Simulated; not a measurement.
# Cr(100) / 3 layers LiF / Cr(100): current against voltage

Wanted: I(V), the biased transmission and the potential profile of Cr(100) / 3 layers LiF / Cr(100).

Main program and level: unnamed code; plane-wave DFT, PBE+D3(BJ), PAW files; relaxation of a short slab with its lowest layers held; PAW set soft_1, in the first sound run; inputs show where later runs differ.

### Step 1. The structure

The cell holds 14 atoms: 8 Cr, 3 F and 3 Li. Its edges and angles: a = 2.884 Å, b = 2.884 Å, c = 33.426 Å, α = 90.0°, β = 90.0°, γ = 90.0°. It derives from LiF and Cr. Vacuum lies along c.

Structure file:

```cif
data_structure
_symmetry_space_group_name_H-M 'P 1'
_symmetry_Int_Tables_number 1
_cell_length_a 2.8839
_cell_length_b 2.8839
_cell_length_c 33.4259
_cell_angle_alpha 90.000
_cell_angle_beta 90.000
_cell_angle_gamma 90.000
_cell_volume 278.00
loop_
_atom_site_label
_atom_site_type_symbol
_atom_site_fract_x
_atom_site_fract_y
_atom_site_fract_z
_atom_site_occupancy
Cr1 Cr 0.50000 0.50000 0.17950 1
Cr2 Cr 0.00000 0.00000 0.22264 1
Cr3 Cr 0.50000 0.50000 0.26578 1
Cr4 Cr 0.00000 0.00000 0.30892 1
F5 F 0.00000 0.00000 0.39568 1
Li6 Li 0.50000 0.50000 0.39568 1
F7 F 0.50000 0.50000 0.45512 1
Li8 Li 0.00000 0.00000 0.45512 1
F9 F 0.00000 0.00000 0.51457 1
Li10 Li 0.50000 0.50000 0.51457 1
Cr11 Cr 0.00000 0.00000 0.60133 1
Cr12 Cr 0.50000 0.50000 0.64447 1
Cr13 Cr 0.00000 0.00000 0.68761 1
Cr14 Cr 0.50000 0.50000 0.73075 1
```

### Step 2. Relaxation of a short slab

The distances at the junction aren't known in advance. A short slab of four layers a side finds them cheaply; its lowest layers are held. D3(BJ) dispersion is added in case the barrier binds weakly; it also acts between the metal's atoms, where it tends to overbind.

Input file input.yaml:

```yaml
crystal:
  lattice:
    - [2.8839, 0.0, 0.0]
    - [0.0, 2.8839, 0.0]
    - [0.0, 0.0, 33.4259240416]
  atoms:
    - { symbol: Cr, position: [0.5, 0.5, 0.1795013952] }
    - { symbol: Cr, position: [0.0, 0.0, 0.222640068] }
    - { symbol: Cr, position: [0.5, 0.5, 0.2657787407] }
    - { symbol: Cr, position: [0.0, 0.0, 0.3089174135] }
    - { symbol: F, position: [0.0, 0.0, 0.3956764212] }
    - { symbol: Li, position: [0.5, 0.5, 0.3956764212] }
    - { symbol: F, position: [0.5, 0.5, 0.4551246512] }
    - { symbol: Li, position: [0.0, 0.0, 0.4551246512] }
    - { symbol: F, position: [0.0, 0.0, 0.5145728812] }
    - { symbol: Li, position: [0.5, 0.5, 0.5145728812] }
    - { symbol: Cr, position: [0.0, 0.0, 0.6013318889] }
    - { symbol: Cr, position: [0.5, 0.5, 0.6444705617] }
    - { symbol: Cr, position: [0.0, 0.0, 0.6876092345] }
    - { symbol: Cr, position: [0.5, 0.5, 0.7307479073] }
kpoints:
  mp_grid: { grid: [9, 9, 1] }
hamiltonian:
  xc: pbe
  dispersion: d3bj
  pseudopotentials: { kind: paw, paw: { folder: soft_1 } }
scf:
  occupations: { method: fermi_dirac, width: 0.1 }
relax:
  f_tol: 0.03
  max_steps: 80
  constraints: [{ sites: [0, 1] }]
output:
  write_potential: true
  write_density: true
  volumetric_format: npy
```

Command:

```bash
$ dft run input.yaml --threads 4 --pin off --max-ram 15360MiB --backend cpu --events-out ev --progress --plain --runs-dir out
```

Numbers of over 12 decimals in the logs are rounded to 6 here.

The log of the run:

```text
Warning: crystal.symmetry: narrowed to the stabiliser of the relax constraints — unitary ops 16 → 8; lowered at sites 0, 1, 12, 13 (the operations that carried what is held of a site onto what its image site leaves free; the constrained walk keeps no symmetry that its constraints do not admit)
Engine: dft, aarch64-unknown-linux-gnu
Pseudopotentials: kind: paw
Pseudopotential: Cr, paw, valence charge 14, recommended cutoff 420 eV (normal), soft_1/Cr.paw
Pseudopotential: F, paw, valence charge 7, recommended cutoff 420 eV (normal), soft_1/F.paw
Pseudopotential: Li, paw, valence charge 3, recommended cutoff 420 eV (normal), soft_1/Li.paw
Functional definition: PBE
  parameter kappa = 0.804
  parameter beta = 0.066725
  exchange = pbe_x(kappa = kappa, mu = beta*pi^2/3)
  correlation = pbe_c(beta = beta)
Crystal: 14 atoms, lattice volume = 277.999 Å³
Basis set: ecut = 420 eV, 5411 PW (Γ), exchange–correlation on 40×40×450 points (8 copies of the dense FFT grid, shifted against one another)
Bands: 86, of which v1, the nominal top of the filled ones, is band 71 counted from 1 (70 counted from 0)
Symmetry: 8 space group operations
k-points: 15 of 81
Non-local potential: Cr, projectors of the file, l = 0: 3, l = 1: 2, l = 2: 3, l = 3: 1
Non-local potential: F, projectors of the file, l = 0: 2, l = 1: 2, l = 2: 1
Non-local potential: Li, projectors of the file, l = 0: 3, l = 1: 2, l = 2: 1
PAW form: soft (Blöchl's): semilocal exchange-correlation on the pseudo side does not see the compensation charge
PAW one-centre angular grid: Cr, 590 points (default); XC on 64 Gauss nodes
PAW one-centre angular grid: F, 110 points (default); XC on 64 Gauss nodes
PAW one-centre angular grid: Li, 110 points (default); XC on 96 Gauss nodes
Initial density: superposition of atomic densities (neutral atoms: chi_scale 0, normalization atom)
Initial wavefunctions: pseudopotential atomic-orbital guess
Functional: x = pbe(κ = 0.804, μ = 0.219515), c = pbe(β = 0.066725)
SCF iter   1: F=—  HF=-30084.047792 eV  |F-HF|=—  |Δ(HF+E_count)|=         —  Δρ=1.66e-1  dr2=1.53e2  ethr=3.10e-3  ⟨swp⟩=7.9  Hψ=5318  notcnv=0
preconditioner: auto → LDOS  [metal: Δε(μ)=0.033 eV  Ē_g=6.119 eV  σ=0.100 eV  W_gap=0.08  n_scr=68 (ndim 8)  ℏωp=18.1 eV  f_vac=0.350  D(μ)=11.92/eV (n_scr^D=104)  β→1.0]
SCF iter   2: F=—  HF=-30098.467842 eV  |F-HF|=—  |Δ(HF+E_count)|=    1.44e1  Δρ=2.46e-1  dr2=2.58e2  ethr=3.10e-3  ⟨swp⟩=5.6  Hψ=4089  notcnv=0
SCF iter   3: F=—  HF=-30067.935919 eV  |F-HF|=—  |Δ(HF+E_count)|=    3.05e1  Δρ=6.14e-2  dr2=1.50e1  ethr=3.10e-3  ⟨swp⟩=3.7  Hψ=3363  notcnv=0
SCF iter   4: F=—  HF=-30066.162690 eV  |F-HF|=—  |Δ(HF+E_count)|=    1.77e0  Δρ=3.47e-2  dr2=5.04e0  ethr=3.10e-3  ⟨swp⟩=3.0  Hψ=2754  notcnv=0
SCF iter   5: F=—  HF=-30065.861545 eV  |F-HF|=—  |Δ(HF+E_count)|=   3.01e-1  Δρ=8.91e-3  dr2=5.01e-1  ethr=3.10e-3  ⟨swp⟩=2.1  Hψ=1972  notcnv=0
SCF iter   6: F=—  HF=-30065.876856 eV  |F-HF|=—  |Δ(HF+E_count)|=   1.53e-2  Δρ=2.22e-3  dr2=1.44e-2  ethr=3.53e-4  ⟨swp⟩=2.9  Hψ=1857  notcnv=0
SCF iter   7: F=—  HF=-30065.878258 eV  |F-HF|=—  |Δ(HF+E_count)|=   1.40e-3  Δρ=1.95e-3  dr2=2.60e-2  ethr=1.01e-5  ⟨swp⟩=2.4  Hψ=2260  notcnv=0
SCF iter   8: F=—  HF=-30065.878032 eV  |F-HF|=—  |Δ(HF+E_count)|=   2.25e-4  Δρ=6.11e-4  dr2=2.79e-3  ethr=1.01e-5  ⟨swp⟩=2.0  Hψ=1516  notcnv=0
SCF iter   9: F=—  HF=-30065.878071 eV  |F-HF|=—  |Δ(HF+E_count)|=   3.88e-5  Δρ=3.01e-4  dr2=3.50e-4  ethr=1.96e-6  ⟨swp⟩=2.0  Hψ=1598  notcnv=0
SCF iter  10: F=—  HF=-30065.878103 eV  |F-HF|=—  |Δ(HF+E_count)|=   3.20e-5  Δρ=2.12e-4  dr2=2.30e-4  ethr=2.47e-7  ⟨swp⟩=2.0  Hψ=1769  notcnv=0
SCF iter  11: F=-30065.878097 eV  HF=-30065.878104 eV  |F-HF|=7.07e-6  |Δ(HF+E_count)|=   1.03e-6  Δρ=4.87e-5  dr2=1.10e-5  ethr=1.58e-8  ⟨swp⟩=12.1  Hψ=11397  notcnv=0
SCF 1 converged in 11 iterations: F = -30065.878097 eV  dr2 = 1.10e-5
  Residual-converged pass: ⟨swp⟩=1.1  Hψ=1351  notcnv=0  max |occ|·‖R‖ = 7.0e-9 eV (tolerance 1.0e-8 eV)  dr2=1.10e-5  dr2_onsite=6.80e-7  max |Δocc| = 6.5e-11
  greatest PAW one-centre occupation: 1.000 electrons in one spin orbital (limit 2), on the Cr atom at site 1 (counted from 0), in its partial waves of l = 0
relax step   1: F+E_penalty+E_count = -30065.87809705 eV  Δ(F+E_penalty+E_count) = +0.000e0 eV  max|allowed force component| = 1.640e0 eV/Å  Δτ_max = 0.0000 Å  (11 SCF iters, dr2 threshold 2.25e-5 eV, accepted)
Initial density: handed on by an earlier stage of this run
Initial wavefunctions: those handed on with the density
SCF iter   1: F=—  HF=-30066.639743 eV  |F-HF|=—  |Δ(HF+E_count)|=         —  Δρ=4.05e-2  dr2=1.71e1  ethr=3.10e-3  ⟨swp⟩=5.2  Hψ=3067  notcnv=0
preconditioner: auto → LDOS  [metal: Δε(μ)=0.013 eV  Ē_g=3.999 eV  σ=0.100 eV  W_gap=0.03  n_scr=68 (ndim 8)  ℏωp=18.1 eV  f_vac=0.361  D(μ)=13.80/eV (n_scr^D=114)  β→1.0]
SCF iter   2: F=—  HF=-30066.455156 eV  |F-HF|=—  |Δ(HF+E_count)|=   1.85e-1  Δρ=2.58e-2  dr2=2.75e0  ethr=3.10e-3  ⟨swp⟩=2.0  Hψ=1672  notcnv=0
SCF iter   3: F=—  HF=-30066.370702 eV  |F-HF|=—  |Δ(HF+E_count)|=   8.45e-2  Δρ=1.34e-2  dr2=7.93e-1  ethr=1.94e-3  ⟨swp⟩=3.1  Hψ=2038  notcnv=0
SCF iter   4: F=—  HF=-30066.344927 eV  |F-HF|=—  |Δ(HF+E_count)|=   2.58e-2  Δρ=1.95e-3  dr2=1.52e-2  ethr=5.59e-4  ⟨swp⟩=2.1  Hψ=1589  notcnv=0
SCF iter   5: F=—  HF=-30066.343882 eV  |F-HF|=—  |Δ(HF+E_count)|=   1.05e-3  Δρ=5.85e-4  dr2=4.47e-3  ethr=1.07e-5  ⟨swp⟩=2.2  Hψ=1670  notcnv=0
SCF iter   6: F=—  HF=-30066.343985 eV  |F-HF|=—  |Δ(HF+E_count)|=   1.03e-4  Δρ=2.09e-4  dr2=6.33e-4  ethr=3.15e-6  ⟨swp⟩=1.8  Hψ=1367  notcnv=0
SCF iter   7: F=-30066.344005 eV  HF=-30066.344033 eV  |F-HF|=2.89e-5  |Δ(HF+E_count)|=   4.84e-5  Δρ=7.71e-5  dr2=4.35e-5  ethr=7.04e-8  ⟨swp⟩=11.7  Hψ=11469  notcnv=0
SCF 2 converged in 7 iterations: F = -30066.344005 eV  dr2 = 4.35e-5
  greatest PAW one-centre occupation: 1.000 electrons in one spin orbital (limit 2), on the Cr atom at site 12 (counted from 0), in its partial waves of l = 0
relax step   2: F+E_penalty+E_count = -30066.34400458 eV  Δ(F+E_penalty+E_count) = -4.659e-1 eV  max|allowed force component| = 1.313e0 eV/Å  Δτ_max = 0.1946 Å  (7 SCF iters, dr2 threshold 1.00e-4 eV, accepted)
SCF iter   1: F=—  HF=-30066.965624 eV  |F-HF|=—  |Δ(HF+E_count)|=         —  Δρ=4.56e-2  dr2=2.17e1  ethr=3.10e-3  ⟨swp⟩=4.9  Hψ=3124  notcnv=0
preconditioner: auto → LDOS  [metal: Δε(μ)=0.050 eV  Ē_g=4.119 eV  σ=0.100 eV  W_gap=0.12  n_scr=68 (ndim 8)  ℏωp=18.1 eV  f_vac=0.367  D(μ)=11.64/eV (n_scr^D=96)  β→1.0]
SCF iter   2: F=—  HF=-30067.250147 eV  |F-HF|=—  |Δ(HF+E_count)|=   2.85e-1  Δρ=6.80e-2  dr2=2.72e1  ethr=3.10e-3  ⟨swp⟩=2.7  Hψ=2077  notcnv=0
[...]
relax step   8: F+E_penalty+E_count = -30067.05175249 eV  Δ(F+E_penalty+E_count) = -5.835e-2 eV  max|allowed force component| = 1.118e-1 eV/Å  Δτ_max = 0.1916 Å  (9 SCF iters, dr2 threshold 3.68e-5 eV, accepted)
relax step   9: F+E_penalty+E_count = -30067.11545137 eV  Δ(F+E_penalty+E_count) = -6.370e-2 eV  max|allowed force component| = 1.541e-1 eV/Å  Δτ_max = 0.1960 Å  (10 SCF iters, dr2 threshold 3.77e-6 eV, accepted)
relax step  10: F+E_penalty+E_count = -30067.18557683 eV  Δ(F+E_penalty+E_count) = -7.013e-2 eV  max|allowed force component| = 1.178e-1 eV/Å  Δτ_max = 0.1923 Å  (9 SCF iters, dr2 threshold 7.16e-6 eV, accepted)
relax step  11: F+E_penalty+E_count = -30067.25947398 eV  Δ(F+E_penalty+E_count) = -7.390e-2 eV  max|allowed force component| = 1.327e-1 eV/Å  Δτ_max = 0.1902 Å  (9 SCF iters, dr2 threshold 8.11e-6 eV, accepted)
relax step  12: F+E_penalty+E_count = -30067.32409023 eV  Δ(F+E_penalty+E_count) = -6.462e-2 eV  max|allowed force component| = 1.123e-1 eV/Å  Δτ_max = 0.1951 Å  (9 SCF iters, dr2 threshold 1.03e-5 eV, accepted)
relax step  13: F+E_penalty+E_count = -30067.36831516 eV  Δ(F+E_penalty+E_count) = -4.422e-2 eV  max|allowed force component| = 5.766e-2 eV/Å  Δτ_max = 0.1942 Å  (11 SCF iters, dr2 threshold 9.02e-6 eV, accepted)
relax step  14: F+E_penalty+E_count = -30067.38099969 eV  Δ(F+E_penalty+E_count) = -1.268e-2 eV  max|allowed force component| = 1.564e-1 eV/Å  Δτ_max = 0.1948 Å  (13 SCF iters, accepted)
relax step  15: F+E_penalty+E_count = -30067.38034101 eV  Δ(F+E_penalty+E_count) = +6.587e-4 eV  max|allowed force component| = 1.670e-1 eV/Å  Δτ_max = 0.0487 Å  (7 SCF iters, dr2 threshold 6.45e-6 eV, rejected (line search))
iter 1 solved again at ethr=1.12e-3 eV; its pass at ethr=3.10e-3 eV (dr2=1.59e0 eV) is discarded
SCF iter   1: F=—  HF=-30067.408137 eV  |F-HF|=—  |Δ(HF+E_count)|=         —  Δρ=1.10e-2  dr2=1.57e0  ethr=1.12e-3  ⟨swp⟩=1.3  Hψ=3686  notcnv=0
preconditioner: auto → LDOS  [metal: Δε(μ)=0.059 eV  Ē_g=4.639 eV  σ=0.100 eV  W_gap=0.14  n_scr=68 (ndim 8)  ℏωp=18.1 eV  f_vac=0.422  D(μ)=13.20/eV (n_scr^D=114)  β→1.0]
SCF iter   2: F=—  HF=-30067.394654 eV  |F-HF|=—  |Δ(HF+E_count)|=   1.35e-2  Δρ=8.33e-3  dr2=2.87e-1  ethr=1.11e-3  ⟨swp⟩=2.4  Hψ=1579  notcnv=0
SCF iter   3: F=—  HF=-30067.387568 eV  |F-HF|=—  |Δ(HF+E_count)|=   7.09e-3  Δρ=5.03e-3  dr2=1.14e-1  ethr=2.02e-4  ⟨swp⟩=2.1  Hψ=1756  notcnv=0
SCF iter   4: F=—  HF=-30067.384387 eV  |F-HF|=—  |Δ(HF+E_count)|=   3.18e-3  Δρ=7.69e-4  dr2=2.43e-3  ethr=8.04e-5  ⟨swp⟩=1.9  Hψ=1410  notcnv=0
SCF iter   5: F=—  HF=-30067.384262 eV  |F-HF|=—  |Δ(HF+E_count)|=   1.25e-4  Δρ=1.45e-4  dr2=1.57e-4  ethr=1.71e-6  ⟨swp⟩=2.0  Hψ=1742  notcnv=0
SCF iter   6: F=—  HF=-30067.384276 eV  |F-HF|=—  |Δ(HF+E_count)|=   1.45e-5  Δρ=7.49e-5  dr2=4.36e-5  ethr=1.10e-7  ⟨swp⟩=2.1  Hψ=1825  notcnv=0
SCF iter   7: F=—  HF=-30067.384011 eV  |F-HF|=—  |Δ(HF+E_count)|=   2.65e-4  Δρ=4.56e-5  dr2=2.08e-5  ethr=3.07e-8  ⟨swp⟩=2.2  Hψ=2241  notcnv=0
SCF iter   8: F=—  HF=-30067.384011 eV  |F-HF|=—  |Δ(HF+E_count)|=   3.52e-7  Δρ=1.94e-5  dr2=3.94e-6  ethr=1.46e-8  ⟨swp⟩=1.7  Hψ=1432  notcnv=0
SCF iter   9: F=—  HF=-30067.384011 eV  |F-HF|=—  |Δ(HF+E_count)|=   8.52e-7  Δρ=1.28e-5  dr2=8.57e-7  ethr=2.77e-9  ⟨swp⟩=2.1  Hψ=1745  notcnv=0
SCF iter  10: F=-30067.384011 eV  HF=-30067.384012 eV  |F-HF|=2.15e-8  |Δ(HF+E_count)|=   4.80e-8  Δρ=2.31e-6  dr2=5.66e-8  ethr=7.04e-11  ⟨swp⟩=9.7  Hψ=9449  notcnv=0
SCF 16 converged in 10 iterations: F = -30067.384011 eV  dr2 = 5.66e-8
relax step  16: F+E_penalty+E_count = -30067.38401149 eV  Δ(F+E_penalty+E_count) = -3.012e-3 eV  max|allowed force component| = 1.180e-2 eV/Å  Δτ_max = 0.0220 Å  (10 SCF iters, accepted)
NSCF: frozen V_eff on 15 k-points
the band table was solved once a step of the walk had ended and its energy, with any forces and stress, was formed, with the checks that follow a solve (5774 applications of the Hamiltonian). They found nothing against the state; the energy, forces and stress were not computed again (output.eigenvalues in the input reference)
WARN: The output density's exchange-correlation potential varies sharply where the density is thin. Do not read a vacuum level from v_tot or v_xc, or from such a field of the output density. On a cell that repeats whose density bears no net charge and no dipole along the vacuum's axis use v_es (v_loc + v_h of the components); under efield.dipole_correction with no amplitude use v_es + v_field, which holds any externa [...]
SCF converged after 10 iterations
Free energy (F): -30067.384011 eV
Harris-Foulkes:  -30067.384012 eV  (|F-HF|=2.15e-8)
Internal energy: -30066.954918 eV  (E = F + TS)
E sigma→0 (E₀):  -30067.169465 eV
Entropy (-TS):   -0.429093 eV (-30.650 meV/atom)
Fermi energy:    5.801452 eV
--- Per-component energies (eV) ---
  E_band       = -3037.141859
  E_kinetic    = 3070.803771
  E_local      = -234686.356096  (includes V_loc(G=0)·N_el)
  E_nonlocal   = 548.865581
  E_hartree    = 115991.393692
  E_xc         = -1184.551952
  E_vxc        = -1510.167884  (∫ρ·V_xc dr)
  E_paw        = -10443.742028  (= ΣΔE_a)
  E_vpaw       = -2442.993720  (= ΣTr[D̂ρ^β])
  E_aug_tail   = 0.009207  (compensation charges beyond the density's cutoff)
  E_ewald      = 96640.601484
  E_disp       = -3.978579  (pairwise vdW)
  E_smearing   = -0.429093  (= −TS)
  E_closure    = -0.000000  (closes the sum)
  Σ components = -30067.384011   (vs F -30067.384011, Δ=0.00e0)
--- Forces (eV/Å), atoms counted from 1 ---
  atom   1  Cr     0.00000000     0.00000000     1.84120978
  atom   2  Cr    -0.00000000    -0.00000000    -1.84677774
  atom   3  Cr     0.00000000    -0.00000000     0.01179674
  atom   4  Cr     0.00000000     0.00000000     0.00256392
  atom   5  F      0.00000000     0.00000000     0.00132581
  atom   6  Li    -0.00000000     0.00000000    -0.00668601
  atom   7  F      0.00000000    -0.00000000     0.00090955
  atom   8  Li    -0.00000000     0.00000000    -0.00152728
  atom   9  F     -0.00000000     0.00000000    -0.00701125
  atom  10  Li     0.00000000     0.00000000     0.00348306
  atom  11  Cr    -0.00000000     0.00000000    -0.00166787
  atom  12  Cr    -0.00000000    -0.00000000    -0.00311777
  atom  13  Cr     0.00000000    -0.00000000     0.00140487
  atom  14  Cr     0.00000000    -0.00000000     0.00407692
  max |Σ_I F_I| component: 1.72e-5 eV/Å
--- Band table (eV; the first three rows and the last of 15) ---
  k-point 0: bands = [... 67 lower, 5.5666, 5.5666, 5.6301, 5.6301, 5.6317, 5.6988, 6.1157, 6.1543, ... 11 higher]
  k-point 1: bands = [... 67 lower, 5.5368, 5.6274, 5.6731, 5.6786, 5.7771, 5.8373, 5.9079, 6.1287, ... 11 higher]
  k-point 2: bands = [... 67 lower, 5.3100, 5.5619, 5.5878, 5.6004, 5.7131, 5.7988, 6.2797, 6.4851, ... 11 higher]
  k-point 14: bands = [... 67 lower, 6.1164, 6.3834, 6.4911, 6.5911, 6.6879, 6.8518, 6.9294, 6.9899, ... 11 higher]
--- Relaxed structure (16 steps of the walk, 15 accepted, 0 SCFs on fresh bases) ---
  F+E_penalty+E_count = -30067.38401149 eV   max|allowed force component| = 1.180e-2 eV/Å
  atoms:
    - { symbol: Cr, position: [0.5, 0.5, 0.179501] }
    - { symbol: Cr, position: [0.0, 0.0, 0.222640] }
    - { symbol: Cr, position: [0.5, 0.5, 0.266780] }
    - { symbol: Cr, position: [-1.3573167648102648e-17, 0, 0.302890] }
    - { symbol: F, position: [-6.474614904776682e-17, 0, 0.366925] }
    - { symbol: Li, position: [0.5, 0.5, 0.364570] }
    - { symbol: F, position: [0.5, 0.5, 0.425400] }
    - { symbol: Li, position: [-6.654125768741145e-17, 0.0, 0.425576] }
    - { symbol: F, position: [-6.896928332382972e-17, 0.0, 0.483946] }
    - { symbol: Li, position: [0.5, 0.5, 0.486676] }
    - { symbol: Cr, position: [-1.199103276447395e-16, 0, 0.548084] }
    - { symbol: Cr, position: [0.5, 0.5, 0.581875] }
    - { symbol: Cr, position: [-1.3002498338044562e-16, 0, 0.629869] }
    - { symbol: Cr, position: [0.5, 0.5, 0.663611] }
```

The job ended after 2.7 min (4 threads of Arm Neoverse V2, shared host; peak memory 0.92 GiB; 11 min of CPU time).

This run has no spin polarisation, although Cr can carry a moment.

Step by step:

```csv
step,energy less that of the first step (eV),largest force component (eV/Å)
1,0.0000,1.6399
2,-0.4659,1.3126
3,-0.7223,0.5031
4,-0.8302,0.3024
5,-0.9530,0.1942
6,-1.0608,0.2158
7,-1.1153,0.2035
8,-1.1737,0.1118
9,-1.2374,0.1541
10,-1.3075,0.1178
11,-1.3814,0.1327
12,-1.4460,0.1123
13,-1.4902,0.0577
14,-1.5029,0.1564
15,-1.5022,0.1670
16,-1.5059,0.0118
```

Relaxation step 15 was tried and not accepted.

The atoms that moved most (Å):

| atom | dx | dy | dz | length |
| --- | --- | --- | --- | --- |
| Cr14 | 0.000 | 0.000 | -2.244 | 2.244 |
| Cr12 | 0.000 | 0.000 | -2.092 | 2.092 |
| Cr13 | 0.000 | 0.000 | -1.930 | 1.930 |
| Cr11 | 0.000 | 0.000 | -1.780 | 1.780 |
| Li6 | 0.000 | 0.000 | -1.040 | 1.040 |
| F9 | 0.000 | 0.000 | -1.024 | 1.024 |
| F7 | 0.000 | 0.000 | -0.994 | 0.994 |
| Li8 | 0.000 | 0.000 | -0.988 | 0.988 |

Numbers from this step:

- free energy: -30067.3840 eV
- energy at zero smearing: -30067.1695 eV
- Fermi energy: 5.801 eV

One spacing between layers goes from 2.90 Å at the start to 2.05 Å. The largest force component on a free atom ends at 0.012 eV/Å, under the tolerance of 0.03, after 16 steps.

[end of part 1 of 2]

[Logs are printed without paths, hosts, clocks, repeated set-up lines and the standing remarks that a program may print on its own settings, such as how far it seeks lower states.]

[Hosts, paths, dates, database ids (printed as entryN), source tags and the programs' standing remarks are cut or masked in the printed files.]
